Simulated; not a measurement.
# Calculated records

### The 1T-VBrI monolayer under a gate

The cell holds 3 atoms: 1 I, 1 V and 1 Br. Its edges and angles: a = 3.918 Å, b = 3.918 Å, c = 36.242 Å, α = 90.0°, β = 90.0°, γ = 120.0°. Vacuum lies along c.

* method: plane-wave DFT, PBE-D3(BJ), built-in PAW (and 1 further level or step)
* program: unnamed code
* settings of one run: cutoff 420 eV, 42×42×1 k-mesh, Fermi-Dirac occupations, smearing width 0.02585 eV, collinear spin, 1 layers, stack 1T-VBrI monolayer, gates one, above, added electrons 0, PAW set soft 2, distance from the layer to a gate 5 Å, starting moments -0.03 2.55 -0.01 μB
* cost: 12 runs, 26 min in all on 4 threads of Arm Neoverse V2, shared host (the runs of this entry)
* notes: The run is spin-polarised, with a total moment of 3.00 μB a cell (absolute 3.18). The program’s warnings: xc potential rough in thin density. Spin-orbit coupling is left out, which matters for the bands of elements this heavy.
* gap with uncharged gates: 1.23 eV
* gate voltage at 6×10¹³ holes per cm²: -5.26 V
* gate voltage at 6×10¹³ electrons per cm²: +5.07 V
* total capacitance near 4×10¹³ holes per cm²: 2.04 µF/cm²

Putting 6×10¹³ holes per cm² on the layer takes -5.26 V on the gate; how far the Fermi level moves against the bands is taken for single layers without spin and with an even electron count alone. Between the first holes and the first electrons the voltage runs over 1.82 V: the drop across the plates for that charge, plus the way of the Fermi level through the region of the 1.23 eV gap. The zero of the voltage lies where the smearing puts the uncharged Fermi level.

[Hosts, paths, dates, database ids (printed as entryN), source tags and the programs' standing remarks are cut or masked in the printed files.]

[Maps of the electrostatic potential energy from the program leave out the sawtooth potential of an applied field or a dipole correction, so their vacuum need not be flat; planar profiles and work functions include it.]
